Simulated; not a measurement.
# Stack of 1T-SnCl2 under 2H-WSe2, shifted by a third of the diagonal in a perpendicular field

Aim: how the stack of 1T-SnCl2 under 2H-WSe2, shifted by a third of the diagonal screens a field along its normal, and what the field does to its bands. A positive field points along +c.

Main program and level: unnamed code; plane-wave DFT, PBE-D3(BJ), built-in PAW, in the first sound run; inputs show where later runs differ.

## Step 1: The starting structure

The cell holds 6 atoms: 2 Cl, 1 Sn, 2 Se and 1 W. Cell: a = 3.302 Å, b = 3.302 Å, c = 50.352 Å, α = 90.0°, β = 90.0°, γ = 120.0°. Regions: layer 1: 1T-SnCl2, 3 atoms (2 Cl and 1 Sn); layer 2: 2H-WSe2, 3 atoms (2 Se and 1 W). Vacuum lies along c.

## Step 2: Relaxation

The starting cell is a guess, so the in-plane lattice and the atoms are relaxed first, with the slab cut off from its images along the normal.

Input file input.yaml:

```yaml
crystal:
  lattice:
    - [3.3020765, 0.0, 0.0]
    - [-1.65103825, 2.8596821342, 0.0]
    - [0.0, 0.0, 50.3522796132]
  atoms:
    - { symbol: Cl, position: [0.6666666667, 0.3333333333, 0.4041525062] }
    - { symbol: Sn, position: [0.0, 0.0, 0.4320750918] }
    - { symbol: Cl, position: [0.3333333333, 0.6666666667, 0.4599976775] }
    - { symbol: Se, position: [0.6666666667, 0.3333333333, 0.521563907] }
    - { symbol: W, position: [0.3333333333, 0.6666666667, 0.5587057004] }
    - { symbol: Se, position: [0.6666666667, 0.3333333333, 0.5958474938] }
  periodic: [true, true, false]
kpoints:
  mp_grid: { grid: [12, 12, 1] }
hamiltonian:
  xc: pbe
  dispersion: d3bj
scf:
  occupations: { method: fermi_dirac, width: 0.05 }
  convergence: { dr2_threshold: 1.0e-09 }
relax:
  f_tol: 0.004
  max_steps: 90
  cell: {}
output:
  write_potential: true
  write_density: true
  volumetric_format: npy
```

Started as:

```sh
> dft run input.yaml --threads 4 --pin off --max-ram 6144MiB --backend cpu --events-out ev --progress --plain --runs-dir out
```

Numbers of over 12 decimals in the logs are rounded to 6 here.

The program printed:

```text
Warning: relax.cell: scf.convergence.dr2_threshold = 1e-9 eV is looser than the 1.55355052095e-10 eV advised for a relaxation that steers and ends on the stress (1e-10 eV for each atom of the cell: 6, times the square of relax.cell.stress_2d_tol = 0.05 N/m over 19.7 Å (the atoms' height at the walk's start and 5 Å past either face), 2.544e-2 GPa, over a crystal's default 0.05). What an SCF threshold leaves in a stress goes as its square root, and in the free energy as the threshold itself, and one threshold admits the most on a small cell: [figures from the program's tests cut] Set scf.convergence.dr2_threshold to 1.55355052095e-10 eV or tighter. [rest of the remark cut]
Engine: dft, aarch64-unknown-linux-gnu
Pseudopotentials: kind: paw
Pseudopotential: Cl, paw, valence charge 7, recommended cutoff 420 eV (normal), Cl.paw
Pseudopotential: Sn, paw, valence charge 14, recommended cutoff 420 eV (normal), Sn.paw
Pseudopotential: Se, paw, valence charge 16, recommended cutoff 420 eV (normal), Se.paw
Pseudopotential: W, paw, valence charge 14, recommended cutoff 420 eV (normal), W.paw
Functional definition: PBE
  parameter kappa = 0.804
  parameter beta = 0.066725
  exchange = pbe_x(kappa = kappa, mu = beta*pi^2/3)
  correlation = pbe_c(beta = beta)
Crystal: 6 atoms, lattice volume = 475.471 Å³
Basis set: ecut = 420 eV, 9469 PW (Γ), exchange–correlation on 48×48×720 points (8 copies of the dense FFT grid, shifted against one another)
Bands: 45, of which v1, the nominal top of the filled ones, is band 37 counted from 1 (36 counted from 0)
Symmetry: 6 space group operations
Space group: P3m1 (ITA 156), of the structure as read, at distance tolerance 7.8e-5 Å
k-points: 19 of 144 (time reversal used)
Non-local potential: Cl, projectors of the file, l = 0: 2, l = 1: 2, l = 2: 2
Non-local potential: Sn, projectors of the file, l = 0: 2, l = 1: 2, l = 2: 2, l = 3: 2
Non-local potential: Se, projectors of the file, l = 0: 2, l = 1: 2, l = 2: 3, l = 3: 1
Non-local potential: W, projectors of the file, l = 0: 3, l = 1: 2, l = 2: 2, l = 3: 1
PAW form: soft (Blöchl's): semilocal exchange-correlation on the pseudo side does not see the compensation charge
PAW one-centre angular grid: Cl, 110 points (default); XC on 64 Gauss nodes
PAW one-centre angular grid: Sn, 590 points (default); XC on 64 Gauss nodes
PAW one-centre angular grid: Se, 590 points (default); XC on 64 Gauss nodes
PAW one-centre angular grid: W, 590 points (default); XC on 64 Gauss nodes
Initial density: superposition of atomic densities (neutral atoms: chi_scale 0, normalization atom), corrected by the library's trained network
Initial wavefunctions: pseudopotential atomic-orbital guess
Functional: x = pbe(κ = 0.804, μ = 0.219515), c = pbe(β = 0.066725)
SCF iter   1: F=—  HF=-29506.481770 eV  |F-HF|=—  |Δ(HF+E_count)|=         —  Δρ=5.12e-3  dr2=5.62e0  ethr=1.77e-3  ⟨swp⟩=18.1  Hψ=5912  notcnv=0  defer=6
preconditioner: auto → LDOS  [metal: Δε(μ)=0.046 eV  Ē_g=9.835 eV  σ=0.050 eV  W_gap=0.22  n_scr=32 (ndim 8)  ℏωp=10.1 eV  f_vac=0.737  D(μ)=3.84/eV (n_scr^D=18)  β→1.0]
SCF iter   2: F=—  HF=-29506.416126 eV  |F-HF|=—  |Δ(HF+E_count)|=   6.56e-2  Δρ=2.58e-3  dr2=1.94e-1  ethr=1.77e-3  ⟨swp⟩=3.4  Hψ=1443  notcnv=0  defer=24
SCF iter   3: F=—  HF=-29506.416679 eV  |F-HF|=—  |Δ(HF+E_count)|=   5.53e-4  Δρ=2.42e-3  dr2=7.45e-2  ethr=2.62e-4  ⟨swp⟩=4.3  Hψ=1832  notcnv=0  defer=27
SCF iter   4: F=—  HF=-29506.399814 eV  |F-HF|=—  |Δ(HF+E_count)|=   1.69e-2  Δρ=3.95e-4  dr2=1.82e-2  ethr=1.01e-4  ⟨swp⟩=3.3  Hψ=1629  notcnv=0  defer=28
SCF iter   5: F=—  HF=-29506.399258 eV  |F-HF|=—  |Δ(HF+E_count)|=   5.56e-4  Δρ=2.50e-4  dr2=3.03e-3  ethr=2.45e-5  ⟨swp⟩=1.9  Hψ=1054  notcnv=0  defer=27
SCF iter   6: F=—  HF=-29506.399168 eV  |F-HF|=—  |Δ(HF+E_count)|=   9.01e-5  Δρ=1.33e-4  dr2=7.77e-4  ethr=4.09e-6  ⟨swp⟩=2.7  Hψ=1178  notcnv=0  defer=27
SCF iter   7: F=—  HF=-29506.399144 eV  |F-HF|=—  |Δ(HF+E_count)|=   2.41e-5  Δρ=9.44e-5  dr2=2.61e-4  ethr=1.05e-6  ⟨swp⟩=2.5  Hψ=1023  notcnv=0  defer=27
SCF iter   8: F=—  HF=-29506.399136 eV  |F-HF|=—  |Δ(HF+E_count)|=   7.71e-6  Δρ=4.86e-5  dr2=8.40e-5  ethr=3.52e-7  ⟨swp⟩=2.2  Hψ=1092  notcnv=0  defer=27
SCF iter   9: F=—  HF=-29506.399132 eV  |F-HF|=—  |Δ(HF+E_count)|=   3.74e-6  Δρ=2.69e-5  dr2=1.65e-5  ethr=1.13e-7  ⟨swp⟩=2.9  Hψ=1091  notcnv=0  defer=27
SCF iter  10: F=—  HF=-29506.399126 eV  |F-HF|=—  |Δ(HF+E_count)|=   6.75e-6  Δρ=9.76e-6  dr2=4.75e-7  ethr=2.23e-8  ⟨swp⟩=2.9  Hψ=1136  notcnv=0  defer=27
SCF iter  11: F=—  HF=-29506.399023 eV  |F-HF|=—  |Δ(HF+E_count)|=   1.03e-4  Δρ=6.77e-6  dr2=3.37e-7  ethr=6.42e-10  ⟨swp⟩=3.4  Hψ=1902  notcnv=0  defer=28
SCF iter  12: F=—  HF=-29506.399023 eV  |F-HF|=—  |Δ(HF+E_count)|=   5.36e-8  Δρ=2.45e-6  dr2=7.14e-8  ethr=4.56e-10  ⟨swp⟩=2.7  Hψ=1439  notcnv=0  defer=28
SCF iter  13: F=—  HF=-29506.399023 eV  |F-HF|=—  |Δ(HF+E_count)|=   2.18e-8  Δρ=8.15e-7  dr2=1.25e-8  ethr=9.65e-11  ⟨swp⟩=3.2  Hψ=1685  notcnv=0  defer=28
SCF iter  14: F=-29506.399023 eV  HF=-29506.399023 eV  |F-HF|=5.60e-9  |Δ(HF+E_count)|=  4.29e-10  Δρ=3.29e-7  dr2=8.05e-10  ethr=1.35e-12  ⟨swp⟩=11.4  Hψ=7513  notcnv=0
SCF 1 converged in 14 iterations: F = -29506.399023 eV  dr2 = 8.05e-10
  greatest PAW one-centre occupation: 1.000 electrons in one spin orbital (limit 2), on the Se atom at site 3 (counted from 0), in its partial waves of l = 2
relax step   1: F+E_penalty+E_count = -29506.39902260 eV  Δ(F+E_penalty+E_count) = +0.000e0 eV  max|allowed force component| = 7.152e0 eV/Å  Δτ_max = 0.0000 Å  P = +33.932 N/m  Ω = 475.471 Å³  fix = [c, alpha, beta]  reactions: c +0.000 N/m  (14 SCF iters, accepted)
Crystal: 6 atoms, lattice volume = 485.119 Å³
Basis set: ecut = 420 eV, 9613 PW (Γ), exchange–correlation on 48×48×720 points (8 copies of the dense FFT grid, shifted against one another)
Initial density: handed on by an earlier stage of this run
Initial wavefunctions: those handed on with the density
iter 1 solved again at ethr=2.62e-4 eV; its pass at ethr=3.10e-3 eV (dr2=1.94e-1 eV) is discarded
SCF iter   1: F=—  HF=-29509.345055 eV  |F-HF|=—  |Δ(HF+E_count)|=         —  Δρ=4.33e-3  dr2=1.97e-1  ethr=2.62e-4  ⟨swp⟩=2.9  Hψ=6152  notcnv=0  defer=2
preconditioner: auto → Resta (q_TF=auto, 1.994 Å⁻¹)  ε∞=1.8  [insulator: Δε(μ)=1.329 eV  Ē_g=13.153 eV  σ=0.050 eV  W_gap=1.00  n_scr=30 (ndim 8)  ℏωp=11.4 eV  f_vac=0.736  D(μ)=0.00/eV (n_scr^D=0)  ε∞_Penn≈1.8  vacuum switching on, ρ_ref=1.3e-2 e/Å³]
[...]
relax step   4: F+E_penalty+E_count = -29511.32010088 eV  Δ(F+E_penalty+E_count) = -4.757e-1 eV  max|allowed force component| = 5.501e-1 eV/Å  Δτ_max = 0.1938 Å  P = +4.362 N/m  Ω = 506.505 Å³  energy of the carried Pulay correction = -2.498e-3 eV  fix = [c, alpha, beta]  reactions: c +0.000 N/m  (12 SCF iters, accepted)
[...]
relax step   5: F+E_penalty+E_count = -29511.38207755 eV  Δ(F+E_penalty+E_count) = -6.198e-2 eV  max|allowed force component| = 1.060e-1 eV/Å  Δτ_max = 0.2000 Å  P = +0.108 N/m  Ω = 519.942 Å³  energy of the carried Pulay correction = -3.531e-3 eV  fix = [c, alpha, beta]  reactions: c +0.000 N/m  (12 SCF iters, accepted)
[...]
relax step   6: F+E_penalty+E_count = -29511.38568552 eV  Δ(F+E_penalty+E_count) = -3.608e-3 eV  max|allowed force component| = 6.198e-2 eV/Å  Δτ_max = 0.1241 Å  P = -0.095 N/m  Ω = 521.824 Å³  energy of the carried Pulay correction = -3.674e-3 eV  fix = [c, alpha, beta]  reactions: c -0.000 N/m  (11 SCF iters, accepted)
[...]
relax step   7: F+E_penalty+E_count = -29511.38711857 eV  Δ(F+E_penalty+E_count) = -1.433e-3 eV  max|allowed force component| = 1.691e-2 eV/Å  Δτ_max = 0.0484 Å  P = +0.010 N/m  Ω = 522.083 Å³  energy of the carried Pulay correction = -3.694e-3 eV  fix = [c, alpha, beta]  reactions: c +0.000 N/m  (10 SCF iters, accepted)
[...]
relax step   8: F+E_penalty+E_count = -29511.38718149 eV  Δ(F+E_penalty+E_count) = -6.292e-5 eV  max|allowed force component| = 1.925e-3 eV/Å  Δτ_max = 0.0092 Å  P = +0.007 N/m  Ω = 522.150 Å³  energy of the carried Pulay correction = -3.699e-3 eV  fix = [c, alpha, beta]  reactions: c +0.000 N/m  (9 SCF iters, accepted)
Initial wavefunctions: pseudopotential atomic-orbital guess (no wavefunctions were taken with the density)
iter 1 solved again at ethr=3.03e-7 eV; its pass at ethr=3.10e-3 eV (dr2=2.24e-4 eV) is discarded
SCF iter   1: F=—  HF=-29511.373325 eV  |F-HF|=—  |Δ(HF+E_count)|=         —  Δρ=3.95e-4  dr2=2.38e-5  ethr=3.03e-7  ⟨swp⟩=5.8  Hψ=8940  notcnv=0
preconditioner: auto → LDOS  [metal: Δε(μ)=0.089 eV  Ē_g=9.043 eV  σ=0.050 eV  W_gap=0.39  n_scr=30 (ndim 8)  ℏωp=9.8 eV  f_vac=0.727  D(μ)=0.46/eV (n_scr^D=6)  β→1.0]
SCF iter   2: F=—  HF=-29511.389232 eV  |F-HF|=—  |Δ(HF+E_count)|=   1.59e-2  Δρ=2.58e-5  dr2=2.25e-5  ethr=3.21e-8  ⟨swp⟩=4.6  Hψ=2461  notcnv=0  defer=2
SCF iter   3: F=—  HF=-29511.389155 eV  |F-HF|=—  |Δ(HF+E_count)|=   7.72e-5  Δρ=3.31e-5  dr2=2.60e-5  ethr=3.04e-8  ⟨swp⟩=2.4  Hψ=1166  notcnv=0  defer=2
SCF iter   4: F=—  HF=-29511.389222 eV  |F-HF|=—  |Δ(HF+E_count)|=   6.74e-5  Δρ=9.13e-6  dr2=1.18e-6  ethr=3.04e-8  ⟨swp⟩=2.7  Hψ=1021  notcnv=0  defer=2
SCF iter   5: F=—  HF=-29511.389274 eV  |F-HF|=—  |Δ(HF+E_count)|=   5.17e-5  Δρ=4.39e-6  dr2=8.90e-7  ethr=1.59e-9  ⟨swp⟩=3.1  Hψ=1453  notcnv=0  defer=2
SCF iter   6: F=—  HF=-29511.389275 eV  |F-HF|=—  |Δ(HF+E_count)|=   5.42e-7  Δρ=1.78e-6  dr2=5.03e-8  ethr=1.20e-9  ⟨swp⟩=2.4  Hψ=973  notcnv=0  defer=2
SCF iter   7: F=—  HF=-29511.389275 eV  |F-HF|=—  |Δ(HF+E_count)|=   3.62e-7  Δρ=5.72e-7  dr2=3.51e-9  ethr=6.80e-11  ⟨swp⟩=3.4  Hψ=1556  notcnv=0  defer=2
SCF iter   8: F=-29511.389275 eV  HF=-29511.389275 eV  |F-HF|=1.40e-9  |Δ(HF+E_count)|=   2.93e-9  Δρ=2.30e-7  dr2=4.70e-10  ethr=1.35e-12  ⟨swp⟩=18.5  Hψ=7305  notcnv=0
SCF 9 converged in 8 iterations: F = -29511.389275 eV  dr2 = 4.70e-10
relax step   9: F+E_penalty+E_count = -29511.38927497 eV  Δ(F+E_penalty+E_count) = -2.093e-3 eV  max|allowed force component| = 1.550e-3 eV/Å  Δτ_max = 0.0000 Å  P = -0.021 N/m  Ω = 522.150 Å³  fix = [c, alpha, beta]  reactions: c -0.000 N/m  stress off target by 2.13e-2 N/m on what of the cell is left free  SCF on the basis re-selected at this cell (its energy is not comparable with the rows above)  (8 SCF iters)
basis re-selected at this cell: Δ(F+E_penalty+E_count) = -2.093e-3 eV, ΔP = -0.028 N/m vs the last step (what re-selecting the basis moved, of the pressure what is left beyond the Pulay correction that the steps carried, after the strain that the cell walked since its last selection, with what the two solves' SCF thresholds leave and, on support functions, any second-order correction that the steps lacked; it is no m [...]
WARN: The output density's exchange-correlation potential varies sharply where the density is thin. Do not read a vacuum level from v_tot or v_xc, or from such a field of the output density. On a cell that repeats whose density bears no net charge and no dipole along the vacuum's axis use v_es (v_loc + v_h of the components); under efield.dipole_correction with no amplitude use v_es + v_field, which holds any externa [...]
SCF converged after 8 iterations
Free energy (F): -29511.389275 eV
Harris-Foulkes:  -29511.389275 eV  (|F-HF|=1.40e-9)
Internal energy: -29511.384907 eV  (E = F + TS)
E sigma→0 (E₀):  -29511.387091 eV
Entropy (-TS):   -0.004368 eV (-0.728 meV/atom)
Fermi energy:    -5.194202 eV
--- Per-component energies (eV) ---
  E_band       = -2162.396324
  E_kinetic    = 1193.698821
  E_local      = -417028.566575  (includes V_loc(G=0)·N_el)
  E_nonlocal   = -1165.319402
  E_hartree    = 207821.214882
  E_xc         = -1073.122276
  E_vxc        = -775.900897  (∫ρ·V_xc dr)
  E_paw        = -17835.275615  (= ΣΔE_a)
  E_vpaw       = -28.738391  (= ΣTr[D̂ρ^β])
  E_aug_tail   = -0.001089  (compensation charges beyond the density's cutoff)
  E_ewald      = 198577.760915
  E_disp       = -1.774569  (pairwise vdW)
  E_smearing   = -0.004368  (= −TS)
  E_closure    = -0.000000  (closes the sum)
  Σ components = -29511.389275   (vs F -29511.389275, Δ=0.00e0)
--- Forces (eV/Å), atoms counted from 1 ---
  atom   1  Cl     0.00000000    -0.00000000    -0.00025653
  atom   2  Sn     0.00000000    -0.00000000     0.00033314
  atom   3  Cl     0.00000000     0.00000000     0.00049479
  atom   4  Se     0.00000000     0.00000000    -0.00090585
  atom   5  W      0.00000000    -0.00000000    -0.00121597
  atom   6  Se     0.00000000     0.00000000     0.00155000
  max |Σ_I F_I| component: 4.18e-7 eV/Å
--- 2D stress c σ (N/m, compression-positive) ---
       -0.021279      -0.000000       0.000000
       -0.000000      -0.021279       0.000000
        0.000000       0.000000      -0.000000
  P = ½ c Tr σ = -0.0213 N/m
--- Band table (eV; the first three rows and the last of 19) ---
  k-point 0: bands = [... 33 lower, -6.9547, -6.9547, -6.5165, -5.2089, -2.8149, -2.8149, -2.6538, -2.5457, ... 4 higher]
  k-point 1: bands = [... 33 lower, -7.1006, -6.9084, -6.3675, -5.3073, -3.0014, -2.8314, -2.6645, -2.6444, ... 4 higher]
  k-point 2: bands = [... 33 lower, -7.4464, -6.7593, -6.3605, -5.6365, -3.1802, -3.0746, -2.9433, -2.2457, ... 4 higher]
  k-point 18: bands = [... 33 lower, -8.3231, -7.3717, -7.1645, -5.4692, -4.4538, -4.4151, -4.3593, -2.3446, ... 4 higher]
  the weakly bound empty levels are not read free of the cell's end (no_gap_told)
--- Relaxed structure (8 steps of the walk, 8 accepted, 1 SCFs on fresh bases) ---
  F+E_penalty+E_count = -29511.38927497 eV   max|allowed force component| = 1.550e-3 eV/Å   (the final SCF, on the basis selected at the relaxed cell)
  cell:  # Å, volume = 522.1501 Å³
    - [3.460372, 0, 0]
    - [-1.730186, 2.996770, 0]
    - [0, 0, 50.3522796132]
  atoms:
    - { symbol: Cl, position: [0.666667, 0.333333, 0.390539] }
    - { symbol: Sn, position: [-2.612094776128795e-17, -1.8503717076818145e-17, 0.429507] }
    - { symbol: Cl, position: [0.333333, 0.666667, 0.468605] }
    - { symbol: Se, position: [0.666667, 0.333333, 0.529026] }
    - { symbol: W, position: [0.333333, 0.666667, 0.561213] }
    - { symbol: Se, position: [0.666667, 0.333333, 0.593452] }
```

Wall time 1.7 min (4 threads of Arm Neoverse V2, shared host); peak memory 1.1 GiB.

Relaxation path:

| step | energy less that of the first step (eV) | largest force component (eV/Å) | volume (Å³) |
| --- | --- | --- | --- |
| 1 | 0.0000 | 7.1520 | 475.47 |
| 2 | -2.9036 | 4.4628 | 485.12 |
| 3 | -4.4454 | 2.0007 | 490.65 |
| 4 | -4.9211 | 0.5501 | 506.50 |
| 5 | -4.9831 | 0.1060 | 519.94 |
| 6 | -4.9867 | 0.0620 | 521.82 |
| 7 | -4.9881 | 0.0169 | 522.08 |
| 8 | -4.9882 | 0.0019 | 522.15 |
| 9* | -4.9903 | 0.0015 | 522.15 |

Relaxation steps marked * repeat the geometry before them on a plane-wave basis chosen anew for their cell, so energy and pressure can jump there.

Forces are held to the 6 operations that the run works with; a distortion that breaks them can't arise in this run.

| cell as run | before | after | change |
| --- | --- | --- | --- |
| a (Å) | 3.302 | 3.460 | +4.8 % |
| b (Å) | 3.302 | 3.460 | +4.8 % |

The atoms that moved most (Å, along periodic axes as changes of fractional coordinates times the final cell, across vacuum about the mean position):

| atom | dx | dy | dz | length |
| --- | --- | --- | --- | --- |
| Cl1 | 0.000 | 0.000 | -0.685 | 0.685 |
| Cl3 | 0.000 | 0.000 | 0.433 | 0.433 |
| Se4 | 0.000 | 0.000 | 0.376 | 0.376 |
| Sn2 | 0.000 | 0.000 | -0.129 | 0.129 |
| W5 | 0.000 | 0.000 | 0.126 | 0.126 |
| Se6 | 0.000 | 0.000 | -0.121 | 0.121 |

Final coordinates:

```cif
data_structure
_symmetry_space_group_name_H-M 'P 1'
_symmetry_Int_Tables_number 1
_cell_length_a 3.4604
_cell_length_b 3.4604
_cell_length_c 50.3523
_cell_angle_alpha 90.000
_cell_angle_beta 90.000
_cell_angle_gamma 120.000
_cell_volume 522.15
loop_
_atom_site_label
_atom_site_type_symbol
_atom_site_fract_x
_atom_site_fract_y
_atom_site_fract_z
_atom_site_occupancy
Cl1 Cl 0.66667 0.33333 0.39054 1
Sn2 Sn 0.00000 0.00000 0.42951 1
Cl3 Cl 0.33333 0.66667 0.46861 1
Se4 Se 0.66667 0.33333 0.52903 1
W5 W 0.33333 0.66667 0.56121 1
Se6 Se 0.66667 0.33333 0.59345 1
```

This step gave:

* energy at zero smearing: -29511.3871 eV

The lattice constant a goes from 3.302 to 3.460 Å.

(Part 1 of 4 ends here.)

[Logs are printed without paths, hosts, clocks, repeated set-up lines and the standing remarks that a program may print on its own settings, such as how far it seeks lower states.]

[Hosts, paths, dates, database ids (printed as entryN), source tags and the programs' standing remarks are cut or masked in the printed files.]

[Maps of the electrostatic potential energy from the program leave out the sawtooth potential of an applied field or a dipole correction, so their vacuum need not be flat; planar profiles and work functions include it.]
